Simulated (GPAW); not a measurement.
# RbCl (honeycomb monolayer): G0W0 on several meshes in GPAW

Aim: the GW shift of RbCl (honeycomb monolayer) against the k mesh.

Calculated with GPAW 26.7.0; LDA and many-body steps on it, plane waves.

This is a report of a sequence of runs, with most program output left out.

## (1) Starting point

The cell holds 2 atoms: 1 Rb and 1 Cl. Its edges and angles: a = 5.232 Å, b = 5.232 Å, c = 11.400 Å, α = 90.0°, β = 90.0°, γ = 120.0°. Vacuum lies along c.

Structure file:

```xyz
2
Lattice="5.2322 0.0000 0.0000 -2.6161 4.5312 0.0000 0.0000 0.0000 11.4000" Properties=species:S:1:pos:R:3
Rb    0.0000    3.0208    5.6953
Cl    2.6161    1.5104    5.7049
```

The structure was relaxed with LDA. The runs that relaxed it are not among those shown.

## (2) Empty states on the mesh, 6×6×1 mesh, 449 bands

This step: GPAW 26.7.0; DFT, LDA, plane waves, PAW.

The sums over transitions need many empty states on a uniform mesh; this step solves for them.

run.py

```python
import json
import numpy as np
from gpaw.mpi import world
from gpaw import GPAW

calc = GPAW('gs.gpw').fixed_density(kpts={'size': (6, 6, 1), 'gamma': True},
    parallel={'domain': 1, 'band': 1},
    txt='nscf.txt')
calc.diagonalize_full_hamiltonian(nbands=449)
calc.write('full.gpw', mode='all')
res = {}
kpts = calc.get_ibz_k_points()
res['kpts'] = kpts
res['eigenvalues'] = [calc.get_eigenvalues(kpt=k) for k in range(len(kpts))]
res['n_electrons'] = calc.get_number_of_electrons()

if world.rank == 0:
    with open('result.json', 'w') as f:
        json.dump(res, f, default=lambda x: x.tolist())
```

The run is started by

```bash
> mpirun -n 4 gpaw python run.py
```

It took 4.8 min on 4 MPI ranks of Arm Neoverse V2, shared host; peak memory 11 GiB; 19 min of CPU time.

Numbers from this step:

| Property | Result |
| --- | --- |
| gap | 4.629 eV |
| k of the valence top | 0.3333, 0.3333, 0 |
| k of the conduction bottom | 0, 0, 0 |
| least direct gap | 4.696 eV |
| k points computed | 7 |
| lowest point of the top converged band, above the valence top | 82.5747 eV |

On this mesh the gap is 4.629 eV.

## (3) 6×6×1

Now the one-shot GW correction: screening in the RPA, then the self-energy of the levels asked for.

This step: G0W0 on LDA, plane waves, PAW.

run.py

```python
import json
import numpy as np
from gpaw.mpi import world
from gpaw.response.g0w0 import G0W0

gw = G0W0('full.gpw',
    filename='gw',
    kpts=[0, 4],
    bands=(6, 10),
    ecut=48,
    nbands=204,
    truncation='2D',
    integrate_gamma='sphere',
    q0_correction=True,
    frequencies={'type': 'nonlinear', 'domega0': 0.15, 'omega2': 15.0},
    eta=0.1,
    nblocksmax=True)
gw.calculate()
res = {mode: {k: v for k, v in r.items() if k != 'sigma_eskwn'}
       for mode, r in gw.all_results.items()}

if world.rank == 0:
    with open('result.json', 'w') as f:
        json.dump(res, f, default=lambda x: x.tolist())
```

The run is started by

```bash
> mpirun -n 4 gpaw python run.py
```

Wall time 81 s (4 MPI ranks); peak memory 1.9 GiB; 5.4 min of CPU time.

This step gave:

```
G0W0 gap on the points computed              : 8.187 eV
least direct G0W0 gap on the computed points : 8.415 eV
Z at the valence top                         : 0.8321
Z at the conduction bottom                   : 0.9299
starting gap on the mesh                     : 4.629 eV
k of the valence top                         : 0.3333, 0.3333, 0
k of the conduction bottom                   : 0, 0, 0
```

The gap on the mesh goes from 4.63 eV to 8.19 eV, a correction of +3.56 eV.

## (4) Empty states on the mesh, 3×3×1 mesh, 214 bands

This step: DFT, LDA, plane waves, PAW.

run.py

```python
import json
import numpy as np
from gpaw.mpi import world
from gpaw import GPAW

calc = GPAW('gs.gpw').fixed_density(kpts={'size': (3, 3, 1), 'gamma': True},
    nbands=249,
    convergence={'bands': 214},
    txt='nscf.txt')
calc.write('full.gpw', mode='all')
res = {}
kpts = calc.get_ibz_k_points()
res['kpts'] = kpts
res['eigenvalues'] = [calc.get_eigenvalues(kpt=k) for k in range(len(kpts))]
res['n_electrons'] = calc.get_number_of_electrons()

if world.rank == 0:
    with open('result.json', 'w') as f:
        json.dump(res, f, default=lambda x: x.tolist())
```

The run is started by

```bash
> mpirun -n 4 gpaw python run.py
```

It took 40 s on 4 MPI ranks; peak memory 0.83 GiB.

This step gave:

- gap: 4.629 eV
- k of the valence top: 0.3333, 0.3333, 0
- k of the conduction bottom: 0, 0, 0
- least direct gap: 4.696 eV
- k points computed: 3
- lowest point of the top converged band, above the valence top: 51.0234 eV

On this mesh the gap is 4.629 eV.

## (5) 3×3×1

This step: G0W0 on LDA, plane waves, PAW.

run.py

```python
import json
import numpy as np
from gpaw.mpi import world
from gpaw.response.g0w0 import G0W0

gw = G0W0('full.gpw',
    filename='gw',
    kpts=[0, 2],
    bands=(6, 10),
    ecut=48,
    nbands=204,
    truncation='2D',
    integrate_gamma='sphere',
    q0_correction=True,
    frequencies={'type': 'nonlinear', 'domega0': 0.15, 'omega2': 15.0},
    eta=0.1,
    nblocksmax=True)
gw.calculate()
res = {mode: {k: v for k, v in r.items() if k != 'sigma_eskwn'}
       for mode, r in gw.all_results.items()}

if world.rank == 0:
    with open('result.json', 'w') as f:
        json.dump(res, f, default=lambda x: x.tolist())
```

The run is started by

```bash
> mpirun -n 4 gpaw python run.py
```

The job ended after 21 s (4 MPI ranks; peak memory 1.8 GiB).

This step gave:

```
G0W0 gap on the points computed              : 8.147 eV
least direct G0W0 gap on the computed points : 8.431 eV
Z at the valence top                         : 0.8206
Z at the conduction bottom                   : 0.9292
starting gap on the mesh                     : 4.629 eV
k of the valence top                         : 0.3333, 0.3333, 0
k of the conduction bottom                   : 0, 0, 0
```

Against G0W0 in GPAW (6×6×1 mesh, 204 bands, screening to 48 eV, full frequency, Hilbert transform), the gap moves by −0.041 eV.

## (6) The runs together

Times are wall times on 4 MPI ranks of Arm Neoverse V2, shared host, good to a factor of about two.

```tsv
run	mesh	bands	screening cutoff (eV)	DFT gap (eV)	gap on the mesh (eV)	direct (eV)	time
6×6×1	6×6×1	204	48	4.629	8.187	8.415	81 s
3×3×1	3×3×1	204	48	4.629	8.147	8.431	21 s
```

## (7) Results

| Quantity | Value |
| --- | --- |
| 6×6×1 | 8.187 eV |
| 3×3×1 | 8.147 eV |
| known limits | not at the basis limit; no spin-orbit coupling |

**Reading.** 3×3×1: −0.041 eV against 6×6×1. Bands and cutoff are finite, so the gap is not at the basis limit. The miss can reach some tenths of an eV and take either sign; the mesh is an error of its own. These stock PAW sets were not made for GW. In the G0W0 runs levels were corrected at 2 k points alone, so a gap called «on the mesh» is the least over those, and an edge elsewhere would be missed. The many-body steps are scalar-relativistic: spin-orbit coupling is not in them.

[Paths, hosts, dates, memory and timing lines, banners, echoed tables and standing remarks are left out of the program output.]

[Logs are printed without paths, hosts, clocks, repeated set-up lines and the standing remarks that a program may print on its own settings, such as how far it seeks lower states.]

[Runs of the session that timed out or met a known fault of the program may be left out.]

[Hosts, paths, dates, database ids (printed as entryN), source tags and the programs' standing remarks are cut or masked in the printed files.]
